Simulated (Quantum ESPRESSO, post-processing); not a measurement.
# 2H-WTe2, 1 layer, rectangular cell, stepped through strain along the second axis, part 7 of 7

Aim: how the results for 2H-WTe2, 1 layer, rectangular cell change with strain along the second axis.

Quantum ESPRESSO 7.5; plane-wave DFT, PBE, GBRV ultrasoft pseudopotentials.

So far. Step 7 (Relaxation with pw.x, -3 %): The relaxation lowers the energy by 3 meV an atom. Step 9 (Relaxing the ions, 3 %): The relaxation lowers the energy by 3 meV an atom.

## 11. Relaxing the ions, 4 %

m8.relax.in

```
&control
  prefix = 'm8.relax'
  outdir = './out'
  pseudo_dir = './pseudo'
  nstep = 40
  forc_conv_thr = 0.0003
  calculation = 'relax'
  tstress = .true.
/
&system
  ibrav = 0
  nat = 6
  ntyp = 2
  ecutwfc = 50
  ecutrho = 250
  occupations = 'smearing'
  smearing = 'fd'
  degauss = 0.002
/
&electrons
  conv_thr = 1e-09
  mixing_beta = 0.4
  electron_maxstep = 120
  mixing_mode = 'plain'
/
&ions
/
ATOMIC_SPECIES
  Te  127.6000  te_pbe_v1.uspp.F.UPF
  W   183.8400  w_pbe_v1.2.uspp.F.UPF
CELL_PARAMETERS angstrom
  3.56721192500000 0.00000000000000 0.00000000000000
  0.00000000000000 6.42614176152000 0.00000000000000
  0.00000000000000 0.00000000000000 18.98363184400000
ATOMIC_POSITIONS crystal
  Te  0.999999999900 0.333329876100 0.404193971000
  Te  0.500000000000 0.833330108800 0.404193965800
  W   0.000000000000 0.000006645800 0.500000000000
  W   0.500000000000 0.500006717600 0.500000000000
  Te  0.999999999900 0.333329876100 0.595806029000
  Te  0.500000000000 0.833330108800 0.595806034200
K_POINTS automatic
  8 6 1 0 0 0
```

Launch:

```bash
> OMP_NUM_THREADS=1 mpirun -n 4 pw.x -nk 2 -in m8.relax.in > m8.relax.out
```

What it wrote:

```text
[banner, memory and clock lines left out]
Program PWSCF v.7.5 starts
[...]
Message from routine setup:
[...]
number of electrons       =        52.00
     number of Kohn-Sham states=           31
     kinetic-energy cutoff     =      50.0000  Ry
     charge density cutoff     =     250.0000  Ry
[...]
number of k points=    20  Fermi-Dirac smearing, width (Ry)=  0.0020
[...]
Dense  grid:   195901 G-vectors     FFT dimensions: (  36,  64, 192)
[...]
negative rho (up, down):  1.283E-01 0.000E+00
     Starting wfcs are   42 randomized atomic wfcs
[...]
negative rho (up, down):  1.319E-01 0.000E+00
[...]
estimated scf accuracy    <       0.22300875 Ry
[...]
negative rho (up, down):  1.324E-01 0.000E+00
[...]
estimated scf accuracy    <       0.32584246 Ry
[...]
negative rho (up, down):  1.357E-01 0.000E+00
[...]
estimated scf accuracy    <       0.01335499 Ry
[...]
negative rho (up, down):  1.363E-01 0.000E+00
[...]
estimated scf accuracy    <       0.01943104 Ry
[...]
negative rho (up, down):  1.371E-01 0.000E+00
[...]
estimated scf accuracy    <       0.00215473 Ry
[...]
negative rho (up, down):  1.372E-01 0.000E+00
[...]
estimated scf accuracy    <       0.00223152 Ry
[...]
negative rho (up, down):  1.371E-01 0.000E+00
[...]
estimated scf accuracy    <       0.00033140 Ry
[...]
negative rho (up, down):  1.371E-01 0.000E+00
[...]
estimated scf accuracy    <       0.00004124 Ry
[...]
negative rho (up, down):  1.370E-01 0.000E+00
[...]
estimated scf accuracy    <       0.00001853 Ry
[...]
negative rho (up, down):  1.369E-01 0.000E+00
[...]
estimated scf accuracy    <       0.00000840 Ry
[...]
negative rho (up, down):  1.368E-01 0.000E+00
[...]
estimated scf accuracy    <       0.00000054 Ry
[...]
negative rho (up, down):  1.368E-01 0.000E+00
[...]
estimated scf accuracy    <       0.00000014 Ry
[...]
negative rho (up, down):  1.368E-01 0.000E+00
[...]
estimated scf accuracy    <       0.00000008 Ry
[...]
negative rho (up, down):  1.368E-01 0.000E+00
[...]
estimated scf accuracy    <       0.00000002 Ry
[...]
negative rho (up, down):  1.368E-01 0.000E+00
[...]
estimated scf accuracy    <          7.2E-09 Ry
[...]
negative rho (up, down):  1.368E-01 0.000E+00
[...]
estimated scf accuracy    <          2.5E-09 Ry
[...]
negative rho (up, down):  1.368E-01 0.000E+00
[...]
the Fermi energy is     1.0059 ev
!    total energy              =    -424.28624530 Ry
     estimated scf accuracy    <          2.8E-10 Ry
     smearing contrib. (-TS)   =      -0.00000000 Ry
     internal energy E=F+TS    =    -424.28624530 Ry
[...]
one-electron contribution =   -1493.81373076 Ry
     hartree contribution      =     747.79445633 Ry
     xc contribution           =    -140.08650265 Ry
     ewald contribution        =     461.81953178 Ry
     convergence has been achieved in  17 iterations
     negative rho (up, down):  1.368E-01 0.000E+00
[...]
Total force =     0.032924     Total SCF correction =     0.000032
[...]
negative rho (up, down):  1.368E-01 0.000E+00
[...]
negative rho (up, down):  1.367E-01 0.000E+00
[...]
negative rho (up, down):  1.367E-01 0.000E+00
[...]
estimated scf accuracy    <       0.00005847 Ry
[...]
negative rho (up, down):  1.367E-01 0.000E+00
[...]
estimated scf accuracy    <       0.00009117 Ry
[...]
negative rho (up, down):  1.367E-01 0.000E+00
[...]
estimated scf accuracy    <       0.00000304 Ry
[...]
negative rho (up, down):  1.367E-01 0.000E+00
[...]
estimated scf accuracy    <       0.00000276 Ry
[...]
negative rho (up, down):  1.367E-01 0.000E+00
[...]
estimated scf accuracy    <       0.00000117 Ry
[...]
negative rho (up, down):  1.367E-01 0.000E+00
[...]
estimated scf accuracy    <       0.00000011 Ry
[...]
negative rho (up, down):  1.367E-01 0.000E+00
[...]
estimated scf accuracy    <       0.00000001 Ry
[...]
negative rho (up, down):  1.367E-01 0.000E+00
[...]
the Fermi energy is     0.9866 ev
!    total energy              =    -424.28717707 Ry
     estimated scf accuracy    <          5.1E-10 Ry
     smearing contrib. (-TS)   =      -0.00000000 Ry
     internal energy E=F+TS    =    -424.28717707 Ry
[...]
one-electron contribution =   -1496.76540449 Ry
     hartree contribution      =     749.26193929 Ry
     xc contribution           =    -140.10708713 Ry
     ewald contribution        =     463.32337525 Ry
     convergence has been achieved in   8 iterations
     negative rho (up, down):  1.367E-01 0.000E+00
[...]
Total force =     0.023664     Total SCF correction =     0.000045
[...]
negative rho (up, down):  1.367E-01 0.000E+00
[...]
negative rho (up, down):  1.366E-01 0.000E+00
[...]
negative rho (up, down):  1.367E-01 0.000E+00
[...]
estimated scf accuracy    <       0.00007187 Ry
[...]
negative rho (up, down):  1.366E-01 0.000E+00
[...]
estimated scf accuracy    <       0.00010933 Ry
[...]
negative rho (up, down):  1.366E-01 0.000E+00
[...]
estimated scf accuracy    <       0.00000366 Ry
[...]
negative rho (up, down):  1.366E-01 0.000E+00
[...]
estimated scf accuracy    <       0.00000378 Ry
[...]
negative rho (up, down):  1.366E-01 0.000E+00
[...]
estimated scf accuracy    <       0.00000420 Ry
[...]
negative rho (up, down):  1.366E-01 0.000E+00
[...]
estimated scf accuracy    <       0.00000013 Ry
[...]
negative rho (up, down):  1.366E-01 0.000E+00
[...]
estimated scf accuracy    <       0.00000003 Ry
[...]
negative rho (up, down):  1.366E-01 0.000E+00
[...]
estimated scf accuracy    <          1.1E-09 Ry
[...]
negative rho (up, down):  1.366E-01 0.000E+00
[...]
estimated scf accuracy    <          3.2E-10 Ry
[...]
negative rho (up, down):  1.366E-01 0.000E+00
[...]
the Fermi energy is     0.9681 ev
!    total energy              =    -424.28783867 Ry
     estimated scf accuracy    <          4.5E-11 Ry
     smearing contrib. (-TS)   =      -0.00000000 Ry
     internal energy E=F+TS    =    -424.28783867 Ry
[...]
one-electron contribution =   -1500.04750388 Ry
     hartree contribution      =     750.89345223 Ry
     xc contribution           =    -140.13029864 Ry
     ewald contribution        =     464.99651162 Ry
     convergence has been achieved in  10 iterations
     negative rho (up, down):  1.366E-01 0.000E+00
[...]
Total force =     0.013474     Total SCF correction =     0.000038
[...]
negative rho (up, down):  1.366E-01 0.000E+00
[...]
negative rho (up, down):  1.363E-01 0.000E+00
[...]
negative rho (up, down):  1.363E-01 0.000E+00
[...]
estimated scf accuracy    <       0.00008747 Ry
[...]
negative rho (up, down):  1.363E-01 0.000E+00
[...]
estimated scf accuracy    <       0.00002575 Ry
[...]
negative rho (up, down):  1.362E-01 0.000E+00
[...]
estimated scf accuracy    <       0.00001951 Ry
[...]
negative rho (up, down):  1.362E-01 0.000E+00
[...]
estimated scf accuracy    <       0.00000133 Ry
[...]
negative rho (up, down):  1.362E-01 0.000E+00
[...]
estimated scf accuracy    <       0.00000190 Ry
[...]
negative rho (up, down):  1.362E-01 0.000E+00
[...]
estimated scf accuracy    <       0.00000068 Ry
[...]
negative rho (up, down):  1.362E-01 0.000E+00
[...]
estimated scf accuracy    <       0.00000033 Ry
[...]
negative rho (up, down):  1.362E-01 0.000E+00
[...]
estimated scf accuracy    <       0.00000010 Ry
[...]
negative rho (up, down):  1.362E-01 0.000E+00
[...]
estimated scf accuracy    <          9.1E-09 Ry
[...]
negative rho (up, down):  1.362E-01 0.000E+00
[...]
estimated scf accuracy    <          2.5E-09 Ry
[...]
negative rho (up, down):  1.362E-01 0.000E+00
[...]
estimated scf accuracy    <          5.1E-10 Ry
[...]
negative rho (up, down):  1.362E-01 0.000E+00
[...]
the Fermi energy is     0.9449 ev
!    total energy              =    -424.28814908 Ry
     estimated scf accuracy    <          3.4E-11 Ry
     smearing contrib. (-TS)   =      -0.00000000 Ry
     internal energy E=F+TS    =    -424.28814908 Ry
[...]
one-electron contribution =   -1504.50546927 Ry
     hartree contribution      =     753.10933012 Ry
     xc contribution           =    -140.16232845 Ry
     ewald contribution        =     467.27031851 Ry
     convergence has been achieved in  12 iterations
     negative rho (up, down):  1.362E-01 0.000E+00
[...]
Total force =     0.002058     Total SCF correction =     0.000012
[...]
negative rho (up, down):  1.362E-01 0.000E+00
[...]
negative rho (up, down):  1.363E-01 0.000E+00
[...]
negative rho (up, down):  1.363E-01 0.000E+00
[...]
estimated scf accuracy    <       0.00000011 Ry
[...]
negative rho (up, down):  1.363E-01 0.000E+00
[...]
estimated scf accuracy    <       0.00000004 Ry
[...]
negative rho (up, down):  1.363E-01 0.000E+00
[...]
estimated scf accuracy    <       0.00000011 Ry
[...]
negative rho (up, down):  1.363E-01 0.000E+00
[...]
estimated scf accuracy    <       0.00000001 Ry
[...]
negative rho (up, down):  1.363E-01 0.000E+00
[...]
estimated scf accuracy    <          8.1E-10 Ry
[...]
negative rho (up, down):  1.363E-01 0.000E+00
[...]
estimated scf accuracy    <          4.7E-10 Ry
[...]
negative rho (up, down):  1.363E-01 0.000E+00
[...]
the Fermi energy is     0.9432 ev
!    total energy              =    -424.28815240 Ry
     estimated scf accuracy    <          1.7E-11 Ry
     smearing contrib. (-TS)   =      -0.00000000 Ry
     internal energy E=F+TS    =    -424.28815240 Ry
[...]
one-electron contribution =   -1504.47739985 Ry
     hartree contribution      =     753.09530746 Ry
     xc contribution           =    -140.16217952 Ry
     ewald contribution        =     467.25611952 Ry
     convergence has been achieved in   7 iterations
     negative rho (up, down):  1.363E-01 0.000E+00
[...]
Total force =     0.001179     Total SCF correction =     0.000008
[...]
negative rho (up, down):  1.363E-01 0.000E+00
[...]
negative rho (up, down):  1.364E-01 0.000E+00
[...]
negative rho (up, down):  1.364E-01 0.000E+00
[...]
estimated scf accuracy    <       0.00000022 Ry
[...]
negative rho (up, down):  1.364E-01 0.000E+00
[...]
estimated scf accuracy    <       0.00000017 Ry
[...]
negative rho (up, down):  1.364E-01 0.000E+00
[...]
estimated scf accuracy    <       0.00000003 Ry
[...]
negative rho (up, down):  1.364E-01 0.000E+00
[...]
estimated scf accuracy    <       0.00000005 Ry
[...]
negative rho (up, down):  1.364E-01 0.000E+00
[...]
estimated scf accuracy    <          3.9E-09 Ry
[...]
negative rho (up, down):  1.364E-01 0.000E+00
[...]
estimated scf accuracy    <          8.1E-10 Ry
[...]
negative rho (up, down):  1.364E-01 0.000E+00
[...]
estimated scf accuracy    <          7.4E-11 Ry
[...]
negative rho (up, down):  1.364E-01 0.000E+00
[...]
estimated scf accuracy    <          1.8E-11 Ry
[...]
negative rho (up, down):  1.364E-01 0.000E+00
[...]
the Fermi energy is     0.9418 ev
!    total energy              =    -424.28815406 Ry
     estimated scf accuracy    <          1.4E-12 Ry
     smearing contrib. (-TS)   =      -0.00000000 Ry
     internal energy E=F+TS    =    -424.28815406 Ry
[...]
one-electron contribution =   -1504.59031129 Ry
     hartree contribution      =     753.15145511 Ry
     xc contribution           =    -140.16307729 Ry
     ewald contribution        =     467.31377940 Ry
     convergence has been achieved in   9 iterations
     negative rho (up, down):  1.364E-01 0.000E+00
[...]
Total force =     0.000097     Total SCF correction =     0.000003
[...]
negative rho (up, down):  1.364E-01 0.000E+00
[...]
```

Elapsed: 7.5 min, on 4 MPI ranks of Arm Neoverse V1, shared host; peak memory 1.8 GiB.

Step by step:

| step | energy less that of the first step (eV) | largest force (eV/Å) |
| --- | --- | --- |
| 1 | 0.0000 | 0.3920 |
| 2 | -0.0127 | 0.2863 |
| 3 | -0.0217 | 0.1671 |
| 4 | -0.0259 | 0.0301 |
| 5 | -0.0259 | 0.0163 |
| 6 | -0.0260 | 0.0011 |

The atoms that moved most (Å):

| atom | dx | dy | dz | length |
| --- | --- | --- | --- | --- |
| Te2 | 0.000 | -0.006 | 0.028 | 0.029 |
| Te6 | 0.000 | -0.006 | -0.028 | 0.029 |
| Te5 | 0.000 | -0.006 | -0.028 | 0.029 |
| Te1 | 0.000 | -0.006 | 0.028 | 0.029 |
| W3 | 0.000 | 0.013 | 0.000 | 0.013 |
| W4 | 0.000 | 0.013 | 0.000 | 0.013 |

The relaxation lowers the energy by 4 meV an atom.

This step gave:

```
free energy  : -5772.7344 eV
Fermi energy : 0.9418 eV
```

## 12. Ground state, 4 %

m8.scf.in

```
&control
  prefix = 'm8.scf'
  outdir = './out'
  pseudo_dir = './pseudo'
  calculation = 'scf'
  tprnfor = .true.
/
&system
  ibrav = 0
  nat = 6
  ntyp = 2
  ecutwfc = 40
  ecutrho = 200
  occupations = 'smearing'
  smearing = 'fd'
  degauss = 0.002
  nbnd = 30
/
&electrons
  conv_thr = 1e-09
  mixing_beta = 0.4
  electron_maxstep = 120
  mixing_mode = 'plain'
/
ATOMIC_SPECIES
  Te  127.6000  te_pbe_v1.uspp.F.UPF
  W   183.8400  w_pbe_v1.2.uspp.F.UPF
CELL_PARAMETERS angstrom
  3.56721192500000 0.00000000000000 0.00000000000000
  0.00000000000000 6.42614176152000 0.00000000000000
  0.00000000000000 0.00000000000000 18.98363184400000
ATOMIC_POSITIONS crystal
  Te  0.999999999900 0.332329266000 0.405677563800
  Te  0.500000000000 0.832329186700 0.405677614700
  W   0.000000000000 0.002008253600 0.500000000000
  W   0.500000000000 0.502008174000 0.500000000000
  Te  0.999999999900 0.332329266000 0.594322436200
  Te  0.500000000000 0.832329186700 0.594322385300
K_POINTS automatic
  8 6 1 0 0 0
```

Launch:

```bash
> OMP_NUM_THREADS=1 mpirun -n 4 pw.x -nk 2 -in m8.scf.in > m8.scf.out
```

What it wrote:

```text
[banner, memory and clock lines left out]
Program PWSCF v.7.5 starts
[...]
Message from routine setup:
[...]
number of electrons       =        52.00
     number of Kohn-Sham states=           30
     kinetic-energy cutoff     =      40.0000  Ry
     charge density cutoff     =     200.0000  Ry
[...]
number of k points=    20  Fermi-Dirac smearing, width (Ry)=  0.0020
[...]
Dense  grid:   140361 G-vectors     FFT dimensions: (  32,  60, 162)
[...]
negative rho (up, down):  1.335E-01 0.000E+00
     Starting wfcs are   42 randomized atomic wfcs
[...]
negative rho (up, down):  1.362E-01 0.000E+00
[...]
estimated scf accuracy    <       0.21864407 Ry
[...]
negative rho (up, down):  1.365E-01 0.000E+00
[...]
estimated scf accuracy    <       0.28412712 Ry
[...]
negative rho (up, down):  1.392E-01 0.000E+00
[...]
estimated scf accuracy    <       0.01391466 Ry
[...]
negative rho (up, down):  1.394E-01 0.000E+00
[...]
estimated scf accuracy    <       0.03785041 Ry
[...]
negative rho (up, down):  1.401E-01 0.000E+00
[...]
estimated scf accuracy    <       0.00514583 Ry
[...]
negative rho (up, down):  1.402E-01 0.000E+00
[...]
estimated scf accuracy    <       0.00163253 Ry
[...]
negative rho (up, down):  1.402E-01 0.000E+00
[...]
estimated scf accuracy    <       0.00119201 Ry
[...]
negative rho (up, down):  1.402E-01 0.000E+00
[...]
estimated scf accuracy    <       0.00039948 Ry
[...]
negative rho (up, down):  1.402E-01 0.000E+00
[...]
estimated scf accuracy    <       0.00016039 Ry
[...]
negative rho (up, down):  1.401E-01 0.000E+00
[...]
estimated scf accuracy    <       0.00005441 Ry
[...]
negative rho (up, down):  1.401E-01 0.000E+00
[...]
estimated scf accuracy    <       0.00000323 Ry
[...]
negative rho (up, down):  1.401E-01 0.000E+00
[...]
estimated scf accuracy    <       0.00000225 Ry
[...]
negative rho (up, down):  1.400E-01 0.000E+00
[...]
estimated scf accuracy    <       0.00000167 Ry
[...]
negative rho (up, down):  1.400E-01 0.000E+00
[...]
estimated scf accuracy    <       0.00000003 Ry
[...]
negative rho (up, down):  1.400E-01 0.000E+00
[...]
estimated scf accuracy    <       0.00000019 Ry
[...]
negative rho (up, down):  1.400E-01 0.000E+00
[...]
estimated scf accuracy    <       0.00000004 Ry
[...]
negative rho (up, down):  1.400E-01 0.000E+00
[...]
estimated scf accuracy    <       0.00000014 Ry
[...]
negative rho (up, down):  1.400E-01 0.000E+00
[...]
estimated scf accuracy    <       0.00000001 Ry
[...]
negative rho (up, down):  1.400E-01 0.000E+00
[...]
estimated scf accuracy    <          3.2E-09 Ry
[...]
negative rho (up, down):  1.400E-01 0.000E+00
[...]
estimated scf accuracy    <          1.8E-09 Ry
[...]
negative rho (up, down):  1.400E-01 0.000E+00
[...]
the Fermi energy is     0.9420 ev
!    total energy              =    -424.27773135 Ry
     estimated scf accuracy    <          2.1E-12 Ry
     smearing contrib. (-TS)   =      -0.00000000 Ry
     internal energy E=F+TS    =    -424.27773135 Ry
[...]
one-electron contribution =   -1504.55667801 Ry
     hartree contribution      =     753.12966857 Ry
     xc contribution           =    -140.16450130 Ry
     ewald contribution        =     467.31377939 Ry
     convergence has been achieved in  21 iterations
     negative rho (up, down):  1.400E-01 0.000E+00
[...]
Total force =     0.000097     Total SCF correction =     0.000002
[...]
```

The job ended after 1.7 min (4 MPI ranks; peak memory 1.3 GiB).

Read from the output:

| Item | Value |
| --- | --- |
| free energy | -5772.5926 eV |
| Fermi energy | 0.942 eV |
| valence top, on the run's zero | 0.4148 eV |
| conduction bottom, on the run's zero | 1.473 eV |
| gap by band count | 1.059 eV |

## 13. The series side by side

The series in one table, energies over the lowest:

| strain along the second axis | energy (eV) | gap along the path (eV) | upper vacuum level over the valence top of the mesh (eV) | lower vacuum level over that top (eV) |
| --- | --- | --- | --- | --- |
| -4 % | 0.1123 | 1.182 | 4.574 | 4.574 |
| -3 % | 0.0628 | 1.207 | 4.602 | 4.602 |
| -2 % | 0.0283 | 1.153 | 4.63 | 4.63 |
| -1 % | 0.0076 | 1.097 | 4.659 | 4.659 |
| 0 % | 0.0000 | 1.043 | 4.688 | 4.688 |
| 1 % | 0.0045 | 0.9921 | 4.718 | 4.718 |
| 2 % | 0.0203 | 0.9428 | 4.748 | 4.748 |
| 3 % | 0.0466 | 0.8963 | 4.779 | 4.779 |
| 4 % | 0.0829 | 0.8528 | 4.81 | 4.81 |

## 14. Worked from the printed numbers

A parabola through the energies within ±2 % has E = 60.70 eV × ε² -0.192 eV × ε; for the curvature, over A = 22.042 Å² this is 60.70 × 2/22.042 × 16.02 = 88 N/m.

## 15. Outcome

| Property | Result |
| --- | --- |
| in-plane stiffness along the strain | 88 N/m |
| gap along the path, at -4 % and at 4 % | 1.18, 0.85 eV |
| upper vacuum level over the valence top of the mesh, at -4 % and at 4 % | 4.57, 4.81 eV |
| lower vacuum level over that top, at -4 % and at 4 % | 4.57, 4.81 eV |

What this shows: The series holds 9 members; in-plane stiffness along the strain: 88 N/m (PBE, GBRV ultrasoft). The energy is lowest near zero strain. From -4 % to 4 % the gap along the path goes from 1.18 to 0.85 eV by way of 1.21 at -3 %. From -4 % to 4 % the upper vacuum level over the valence top of the mesh rises from 4.57 to 4.81 eV. From -4 % to 4 % the lower vacuum level over that top rises from 4.57 to 4.81 eV. Semilocal gaps are too small; the 1×1 cell can't ripple over many cells under compression as a free sheet would. No spin-orbit coupling.

[Logs are printed without paths, hosts, clocks, repeated set-up lines and the standing remarks that a program may print on its own settings, such as how far it seeks lower states.]

[Hosts, paths, dates, database ids (printed as entryN), source tags and the programs' standing remarks are cut or masked in the printed files.]

[Maps of the electrostatic potential energy from the unnamed code leave out the sawtooth potential of an applied field or a dipole correction, so their vacuum need not be flat; planar profiles and work functions include it.]
